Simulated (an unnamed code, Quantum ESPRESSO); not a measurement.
# BP (F-43m): third-order response, part 2 of 3

Wanted: vibrational spectra of BP (F-43m) from linear and non-linear response.

Quantum ESPRESSO 8.0 development, patched; DFT LDA, scalar-relativistic, plane waves, PseudoDojo norm-conserving pseudopotentials.

So far. Step 2 (A probe with smearing): A gap of 1.3 eV opens on this mesh, so the crystal is taken as an insulator; the start stands at -5.5 GPa. Step 4 (Ground state): The cell stands at -0.014 GPa, close enough for phonons. The relaxed cell has a = 4.487 Å (conventional setting).

### Step 5. Linear response at Γ

At q = 0 one unit cell holds all displacements; symmetry groups them into irreducible representations that are solved one by one. The response to a field gives ε∞ and the Born charges, which polar modes need. Third-order response adds the Raman tensors.

The input, ph.in:

```
phonons
&inputph
   prefix = 'x'
   outdir = './tmp'
   fildyn = 'g.dyn'
   tr2_ph = 1.0d-18
   epsil = .true.
   lraman = .true.
   elop = .true.
/
0.000000000000 0.000000000000 0.000000000000
```

Launch:

```bash
> OMP_NUM_THREADS=1 mpirun -n 4 ph.x -nk 4 -in ph.in > ph.out
```

Output:

```text
[banners, grids, parts of the stress and lines that vanish by symmetry left out]
[banner, memory and clock lines left out]
Program PHONON v.8.0dev

     Dynamical matrices for q-points given in input
     (   1q-points):
       N         xq(1)         xq(2)         xq(3)
       1   0.000000000   0.000000000   0.000000000

     ./tmp/x.save/

     IMPORTANT: XC functional enforced from input :
     Exchange-correlation= PW
                           (   1   4   0   0   0   0   0)
     Any further DFT definition will be discarded
     Please, verify this is what you really want

     G-vector sticks info

     Reading collected, re-writing distributed wavefunctions in ./tmp/

     Number and degeneracy of irreps per q-point
       N         xq(1)         xq(2)         xq(3)   N irreps
       1   0.000000000   0.000000000   0.000000000       2
        3   3

     Calculation of q =    0.0000000   0.0000000   0.0000000

     phonons

     bravais-lattice index     =            2
     lattice parameter (alat)  =       8.4788  a.u.
     unit-cell volume          =     152.3880 (a.u.)^3
     number of atoms/cell      =            2
     number of atomic types    =            2
     kinetic-energy cut-off    =      76.0000  Ry
     charge density cut-off    =     304.0000  Ry
     convergence threshold     =      1.0E-18
     beta                      =       0.7000
     number of iterations used =            4
     Exchange-correlation= PW
                           (   1   4   0   0   0   0   0)

     celldm(1)=    8.47885  celldm(2)=    0.00000  celldm(3)=    0.00000
     celldm(4)=    0.00000  celldm(5)=    0.00000  celldm(6)=    0.00000

     crystal axes: (cart. coord. in units of alat)
               a(1) = ( -0.5000  0.0000  0.5000 )
               a(2) = (  0.0000  0.5000  0.5000 )
               a(3) = ( -0.5000  0.5000  0.0000 )

     reciprocal axes: (cart. coord. in units 2 pi/alat)
               b(1) = ( -1.0000 -1.0000  1.0000 )
               b(2) = (  1.0000  1.0000  1.0000 )
               b(3) = ( -1.0000  1.0000 -1.0000 )

     Atoms inside the unit cell:

     Cartesian axes

     site n.  atom      mass           positions (alat units)
        1  B      10.8100   tau(    1) = (    0.00000    0.00000    0.00000  )
        2  P      30.9738   tau(    2) = (   -0.25000    0.25000    0.25000  )

     Computing dynamical matrix for
                    q = (   0.0000000   0.0000000   0.0000000 )

     25 Sym.Ops. (with q -> -q+G )

     G cutoff =  553.5892  (  13635 G-vectors)     FFT grid: ( 36, 36, 36)
     number of k points=    72
                       cart. coord. in units 2pi/alat
        k(    1) = (   0.0000000   0.0000000   0.0000000), wk =   0.0011574
        k(    2) = (  -0.0833333   0.0833333  -0.0833333), wk =   0.0092593
        k(    3) = (  -0.1666667   0.1666667  -0.1666667), wk =   0.0092593
        [... further k-points left out ...]

     PseudoPot. # 1 for B  read from file:
     ./pseudo/B.upf
     Pseudo is Norm-conserving + core correction, Zval =  3.0

     PseudoPot. # 2 for P  read from file:
     ./pseudo/P.upf
     Pseudo is Norm-conserving + core correction, Zval =  5.0

     Mode symmetry, T_d (-43m)  point group:

     Electric field:
     Dielectric constant
     Born effective charges as d Force / d E
     Raman tensor
     Electro-optic tensor

     Atomic displacements:
     There are    2 irreducible representations

     Representation     1      3 modes -  To be done

     Representation     2      3 modes -  To be done

     Alpha used in Ewald sum =   2.8000

     Electric Fields Calculation

     The passes end when |ddv_scf|^2 is under  1.2E-19 (on this mesh; tr2_ph alone asks  1.0E-18)

      iter #   1   av.it.:   6.4
      thresh= 1.000E-02 alpha_mix =  0.700 |ddv_scf|^2 =  5.778E-08

      [... iterations left out ...]
      iter #   8   av.it.:  11.7
      thresh= 7.301E-11 alpha_mix =  0.700 |ddv_scf|^2 =  1.467E-21

     End of electric fields calculation

          Dielectric constant in cartesian axis

          (       9.159268855      -0.000000000       0.000000000 )
          (      -0.000000000       9.159268855      -0.000000000 )
          (       0.000000000      -0.000000000       9.159268855 )

          Effective charges (d Force / dE) in cartesian axis without acoustic sum rule applied (asr)

           atom    1  B     Mean Z*:       -0.64571
      Ex  (       -0.64571        0.00000       -0.00000 )
      Ey  (        0.00000       -0.64571       -0.00000 )
      Ez  (        0.00000       -0.00000       -0.64571 )
           atom    2  P     Mean Z*:        0.64209
      Ex  (        0.64209       -0.00000        0.00000 )
      Ey  (        0.00000        0.64209       -0.00000 )
      Ez  (       -0.00000       -0.00000        0.64209 )

          Effective charges Sum: Mean:       -0.00362
             -0.00362        0.00000       -0.00000
              0.00000       -0.00362       -0.00000
             -0.00000       -0.00000       -0.00362

          Effective charges (d Force / dE) in cartesian axis with asr applied:
           atom    1  B     Mean Z*:       -0.64390
      E*x (       -0.64390        0.00000       -0.00000 )
      E*y (        0.00000       -0.64390       -0.00000 )
      E*z (        0.00000       -0.00000       -0.64390 )
           atom    2  P     Mean Z*:        0.64390
      E*x (        0.64390       -0.00000        0.00000 )
      E*y (       -0.00000        0.64390        0.00000 )
      E*z (       -0.00000        0.00000        0.64390 )

     Calling punch_plot_e
     Writing on file  drho

     Computing Pc [DH,Drho] |psi>

     Derivative coefficient:  0.001000    Threshold: 1.00E-12
     Non-scf  u_k: avg # of iterations = 17.9
     Non-scf Du_k: avg # of iterations = 25.7

          Dielectric constant from finite-differences

          (       9.159196717       0.000000000       0.000000000 )
          (       0.000000000       9.159196717       0.000000000 )
          (       0.000000000       0.000000000       9.159196717 )

              Electro-optic tensor is defined as
            the derivative of the dielectric tensor
              with respect to one electric field
                 units are Rydberg a.u.

            to obtain the static chi^2 multiply by 1/2

            to convert to pm/Volt multiply per 2.7502

          Electro-optic tensor in cartesian axis:

          (       0.000000000       0.000000000       0.000000000 )
          (      -0.000000000      -0.000000000      18.860322337 )
          (       0.000000000      18.860322337       0.000000000 )

          (       0.000000000      -0.000000000      18.860322337 )
          (      -0.000000000      -0.000000000       0.000000000 )
          (      18.860322337       0.000000000      -0.000000000 )

          (       0.000000000      18.860322337       0.000000000 )
          (      18.860322337      -0.000000000      -0.000000000 )
          (       0.000000000       0.000000000       0.000000000 )

          Electro-optic tensor: contribution #   1

          (      -0.000000000      -0.000000000       0.000000000 )
          (       0.000000000       0.000000000      18.752126796 )
          (      -0.000000000      18.752126796       0.000000000 )

          (      -0.000000000       0.000000000      18.752126796 )
          (       0.000000000       0.000000000      -0.000000000 )
          (      18.752126796      -0.000000000       0.000000000 )

          (       0.000000000      18.752126796       0.000000000 )
          (      18.752126796      -0.000000000       0.000000000 )
          (      -0.000000000       0.000000000      -0.000000000 )

          Electro-optic tensor: contribution #   2

          (       0.000000000       0.000000000       0.000000000 )
          (       0.000000000       0.000000000       0.108195541 )
          (      -0.000000000       0.108195541       0.000000000 )

          (       0.000000000       0.000000000       0.108195541 )
          (       0.000000000      -0.000000000       0.000000000 )
          (       0.108195541       0.000000000       0.000000000 )

          (       0.000000000       0.108195541      -0.000000000 )
          (       0.108195541       0.000000000      -0.000000000 )
          (       0.000000000      -0.000000000      -0.000000000 )

     Computing Second order response

      iter #   1   av.it.:   9.9
      thresh= 1.000E-02 alpha_mix =  0.700 |ddv_scf|^2 =  4.326E-07

      [... iterations left out ...]
      iter #   9   av.it.:  12.9
      thresh= 5.346E-11 alpha_mix =  0.700 |ddv_scf|^2 =  1.812E-20

          Raman tensor (au^-1) in cartesian axis

           atom      1
          (      -0.000000000      -0.000000000      -0.000000000 )
          (      -0.000000000      -0.000000000       2.932090888 )
          (      -0.000000000       2.932090888      -0.000000000 )

          (       0.000000000       0.000000000       2.932090888 )
          (       0.000000000       0.000000000       0.000000000 )
          (       2.932090888       0.000000000      -0.000000000 )

          (      -0.000000000       2.932090888      -0.000000000 )
          (       2.932090888      -0.000000000       0.000000000 )
          (       0.000000000      -0.000000000      -0.000000000 )

           atom      2
          (      -0.000000000      -0.000000000       0.000000000 )
          (      -0.000000000      -0.000000000      -2.932720351 )
          (       0.000000000      -2.932720351       0.000000000 )

          (       0.000000000      -0.000000000      -2.932720351 )
          (       0.000000000      -0.000000000       0.000000000 )
          (      -2.932720351       0.000000000      -0.000000000 )

          (      -0.000000000      -2.932720351      -0.000000000 )
          (      -2.932720351       0.000000000      -0.000000000 )
          (      -0.000000000       0.000000000      -0.000000000 )

     Raman tensor (A^2)

     atom #    1    pol.  1
     -0.336953052488E-14     -0.400573558902E-15     -0.110746807461E-14
     -0.153160478404E-14     -0.148447848299E-14      0.995681730985E+01
     -0.730457666232E-15      0.995681730985E+01     -0.374654093326E-14
     atom #    1    pol.  2
      0.730457666232E-15      0.379366723430E-14      0.995681730985E+01
      0.153160478404E-14      0.148447848299E-14      0.153160478404E-14
[...]
atom #    1    pol.  3
[...]
atom #    2    pol.  1
[...]
atom #    2    pol.  2
[...]
atom #    2    pol.  3
[...]
-0.357374449608E-15      0.357374449608E-15     -0.357374449608E-15

     Representation #   1 modes #   1   2   3

     Self-consistent Calculation

     The passes end when |ddv_scf|^2 is under  1.2E-19 (on this mesh; tr2_ph alone asks  1.0E-18)

      iter #   1   av.it.:   6.8
      thresh= 1.000E-02 alpha_mix =  0.700 |ddv_scf|^2 =  4.140E-08

      [... iterations left out ...]
      iter #   8   av.it.:  12.0
      thresh= 7.624E-11 alpha_mix =  0.700 |ddv_scf|^2 =  3.869E-21

     End of self-consistent calculation

     Convergence has been achieved

     Representation #   2 modes #   4   5   6

     Self-consistent Calculation

     The passes end when |ddv_scf|^2 is under  1.2E-19 (on this mesh; tr2_ph alone asks  1.0E-18)

      iter #   1   av.it.:   7.0
      thresh= 1.000E-02 alpha_mix =  0.700 |ddv_scf|^2 =  4.173E-08

      [... iterations left out ...]
      iter #   8   av.it.:  11.9
      thresh= 5.251E-11 alpha_mix =  0.700 |ddv_scf|^2 =  2.357E-21

     End of self-consistent calculation

     Convergence has been achieved

     Number of q in the star =    1
     List of q in the star:
          1   0.000000000   0.000000000   0.000000000

          Dielectric constant in cartesian axis

          (       9.159268855      -0.000000000       0.000000000 )
          (      -0.000000000       9.159268855      -0.000000000 )
          (       0.000000000      -0.000000000       9.159268855 )

          Effective charges (d Force / dE) in cartesian axis without acoustic sum rule applied (asr)

           atom    1  B     Mean Z*:       -0.64571
      Ex  (       -0.64571        0.00000       -0.00000 )
      Ey  (        0.00000       -0.64571       -0.00000 )
      Ez  (        0.00000       -0.00000       -0.64571 )
           atom    2  P     Mean Z*:        0.64209
      Ex  (        0.64209       -0.00000        0.00000 )
      Ey  (        0.00000        0.64209       -0.00000 )
      Ez  (       -0.00000       -0.00000        0.64209 )

          Effective charges Sum: Mean:       -0.00362
             -0.00362        0.00000       -0.00000
              0.00000       -0.00362       -0.00000
             -0.00000       -0.00000       -0.00362

          Effective charges (d Force / dE) in cartesian axis with asr applied:
           atom    1  B     Mean Z*:       -0.64390
      E*x (       -0.64390        0.00000       -0.00000 )
      E*y (        0.00000       -0.64390       -0.00000 )
      E*z (        0.00000       -0.00000       -0.64390 )
           atom    2  P     Mean Z*:        0.64390
      E*x (        0.64390       -0.00000        0.00000 )
      E*y (       -0.00000        0.64390        0.00000 )
      E*z (       -0.00000        0.00000        0.64390 )

     Diagonalizing the dynamical matrix

     q = (    0.000000000   0.000000000   0.000000000 )

 **************************************************************************
     freq (    1) =      -0.015593 [THz] =      -0.520125 [cm-1]
     freq (    2) =      -0.015593 [THz] =      -0.520125 [cm-1]
     freq (    3) =      -0.015593 [THz] =      -0.520125 [cm-1]
     freq (    4) =      24.623570 [THz] =     821.353874 [cm-1]
     freq (    5) =      24.623570 [THz] =     821.353874 [cm-1]
     freq (    6) =      24.623570 [THz] =     821.353874 [cm-1]
 **************************************************************************

     Mode symmetry, T_d (-43m)  point group:

     freq (   1-   3) =         -0.5  [cm-1]   --> T_2  G_15 P_4   I+R
     freq (   4-   6) =        821.4  [cm-1]   --> T_2  G_15 P_4   I+R
```

This step gave:

| Quantity | Value |
| --- | --- |
| miss of the charge sum rule | 0.003620 e |
| largest acoustic frequency at the zone centre before the sum rule | -0.52 cm⁻¹ |
| highest optical zone-centre mode (no LO-TO term) | 821.4 cm⁻¹ |
| lowest optical zone-centre mode | 821.4 cm⁻¹ |
| mean high-frequency dielectric constant | 9.159 |
| largest Born charge in size (third of the trace) | 0.6457 e |

Born charge (rows field, columns displacement), before the sum rule (e), principal values of the symmetric part by kind of site:

| atom | atoms with these values | low | middle | high | mean |
| --- | --- | --- | --- | --- | --- |
| B1 | 1 | -0.6457 | -0.6457 | -0.6457 | -0.6457 |
| P2 | 1 | 0.6421 | 0.6421 | 0.6421 | 0.6421 |

In full for B1:

```
-0.6457  0.0000  0.0000
 0.0000 -0.6457  0.0000
 0.0000  0.0000 -0.6457
```

High-frequency dielectric tensor:

```
9.16 0.00 0.00
0.00 9.16 0.00
0.00 0.00 9.16
```

The acoustic modes at Γ come out as far as 0.5 cm⁻¹ from zero, where they should vanish, a small numerical error; the Born charges miss their sum rule by 0.0036 e, which is good.

### Step 6. Zone-centre analysis

A rigid shift of the crystal must cost nothing, but grids and finite bases break this; the acoustic sum rule is imposed before the matrix is diagonalised again. With Born charges the intensities follow, and the static dielectric tensor.

The input, dynmat.in:

```
&input
   fildyn = 'g.dyn'
   asr = 'simple'
   fileig = 'dynmat.eig'
   lperm = .true.
/
```

Launch:

```bash
> dynmat.x -in dynmat.in > dynmat.out
```

Output:

```text
[banner, memory and clock lines left out]
Program DYNMAT v.8.0dev

     Reading Dynamical Matrix from file g.dyn
     ...Force constants read
     ...epsilon and Z* read
     ...Raman cross sections read
     A direction for q was not specified:TO-LO splitting will be absent

     Polarizability (A^3 units)
     multiply by 0.268835 for Clausius-Mossotti correction (not under assume_isolated = 'mt')
        14.662077   -0.000000    0.000000
        -0.000000   14.662077   -0.000000
         0.000000   -0.000000   14.662077

     IR activities are in (D/A)^2/amu units
     Raman activities are in A^4/amu units
     multiply Raman by 0.005223 for Clausius-Mossotti correction (not under assume_isolated = 'mt')

# mode   [cm-1]    [THz]      IR          Raman   depol.fact
    1     -0.00   -0.0000    0.0000         0.0000    0.7500
    2     -0.00   -0.0000    0.0000         0.0000    0.7500
    3      0.00    0.0000    0.0000         0.0000    0.7500
    4    821.35   24.6236    1.1937       259.8342    0.7500
    5    821.35   24.6236    1.1937       259.8342    0.7500
    6    821.35   24.6236    1.1937       259.8342    0.7500

Electronic dielectric permittivity tensor (relative, adimensional)
         9.159269   -0.000000    0.000000
        -0.000000    9.159269   -0.000000
         0.000000   -0.000000    9.159269

 ... with zone-center polar mode contributions
         9.326391    0.000000    0.000000
         0.000000    9.326391   -0.000000
         0.000000   -0.000000    9.326391
```

This step gave:

* mean static dielectric constant: 9.326

Unit eigenvectors of the mass-weighted matrix after the sum rule; no LO-TO term. The modes at Γ (shares of kinetic energy by element, %):

| mode | frequency (cm⁻¹) | symmetry | B % | P % |
| --- | --- | --- | --- | --- |
| 1 | 0.0 | acoustic | 26 | 74 |
| 2 | 0.0 | acoustic | 26 | 74 |
| 3 | 0.0 | acoustic | 26 | 74 |
| 4 | 821.4 | T2 | 74 | 26 |
| 5 | 821.4 | T2 | 74 | 26 |
| 6 | 821.4 | T2 | 74 | 26 |

Displacements in mode 4 (821.4 cm⁻¹), the largest set to 1:
```
B1   0.00  0.00  1.00
P2   0.00  0.00 -0.35
```

Degenerate modes summed, no LO-TO term. Lines of the infrared spectrum (strongest = 100):

| position (cm⁻¹) | lines merged | label | IR intensity, relative |
| --- | --- | --- | --- |
| 821 | 3 | T2 | 100 |

Degenerate modes summed. Raman lines, with heights relative to the strongest:

| position (cm⁻¹) | lines merged | label | Raman activity, relative |
| --- | --- | --- | --- |
| 821 | 3 | T2 | 100 |

Static dielectric tensor (ions relaxed, fixed cell):

```
9.33 0.00 0.00
0.00 9.33 0.00
0.00 0.00 9.33
```

The rule moves no optical mode by more than 0.1 cm⁻¹.

### Step 7. Sum rules set otherwise: a sum rule for molecules or wires on a crystal

This rule also removes rotations, which suits molecules and not a crystal; it is tried to see the harm.

The input, dynmat.in:

```
&input
   fildyn = 'g.dyn'
   asr = 'zero-dim'
   fileig = 'dynmat.eig'
   lperm = .true.
/
```

Launch:

```bash
> dynmat.x -in dynmat.in > dynmat.out
```

Output:

```text
[banner, memory and clock lines left out]
Program DYNMAT v.8.0dev

     Reading Dynamical Matrix from file g.dyn
     ...Force constants read
     ...epsilon and Z* read
     ...Raman cross sections read
     Warning: this looks like a crystal, not a molecule in a box: use asr = 'crystal'
     Acoustic Sum Rule: || Z*(ASR) - Z*(orig)|| =    4.436841E-03
     Acoustic Sum Rule: ||dyn(ASR) - dyn(orig)||=    1.157284E+00
     Message from routine dynmat:
     WARNING: the charges keep any dipole. Ignore the strengths of the modes set to zero; with q typed a rigid rotation may get a frequency
     A direction for q was not specified:TO-LO splitting will be absent

     Polarizability (A^3 units)
     multiply by 0.268835 for Clausius-Mossotti correction (not under assume_isolated = 'mt')
        14.662077   -0.000000    0.000000
        -0.000000   14.662077   -0.000000
         0.000000   -0.000000   14.662077

     IR activities are in (D/A)^2/amu units
     Raman activities are in A^4/amu units
     multiply Raman by 0.005223 for Clausius-Mossotti correction (not under assume_isolated = 'mt')

# mode   [cm-1]    [THz]      IR          Raman   depol.fact
    1     -0.00   -0.0000    0.4939       107.4840    0.7500
    2     -0.00   -0.0000    0.1141        24.8383    0.7500
    3     -0.00   -0.0000    0.3611        78.5856    0.7500
    4      0.00    0.0000    0.7941       172.8697    0.7500
    5      0.00    0.0000    0.6242       135.8908    0.7500
    6    821.35   24.6236    1.1937       259.8342    0.7500

Electronic dielectric permittivity tensor (relative, adimensional)
         9.159269   -0.000000    0.000000
        -0.000000    9.159269   -0.000000
         0.000000   -0.000000    9.159269

 ... with zone-center polar mode contributions
         9.214976   -0.055707   -0.055707
        -0.055707    9.214976    0.055707
        -0.055707    0.055707    9.214976
```

The run ended normally, but on settings that are not sound.

The fault: a sum rule for molecules or wires on a crystal; 2 optical modes are projected out to zero frequency, as if they were rotations, and the static dielectric tensor is spoilt.

For a crystal the rule has to be 'simple' or 'crystal'.

Zone-centre frequencies as printed; negative means imaginary. Modes:

| mode | frequency (cm⁻¹) |
| --- | --- |
| 1 | 0 |
| 2 | 0 |
| 3 | 0 |
| 4 | 0 |
| 5 | 0 |
| 6 | 821.4 |

[end of part 2 of 3]

[Host names and launcher messages were left out of these logs when they were recorded.]

[Logs are printed without paths, hosts, clocks, repeated set-up lines and the standing remarks that a program may print on its own settings, such as how far it seeks lower states.]

[Hosts, paths, dates, database ids (printed as entryN), source tags and the programs' standing remarks are cut or masked in the printed files.]
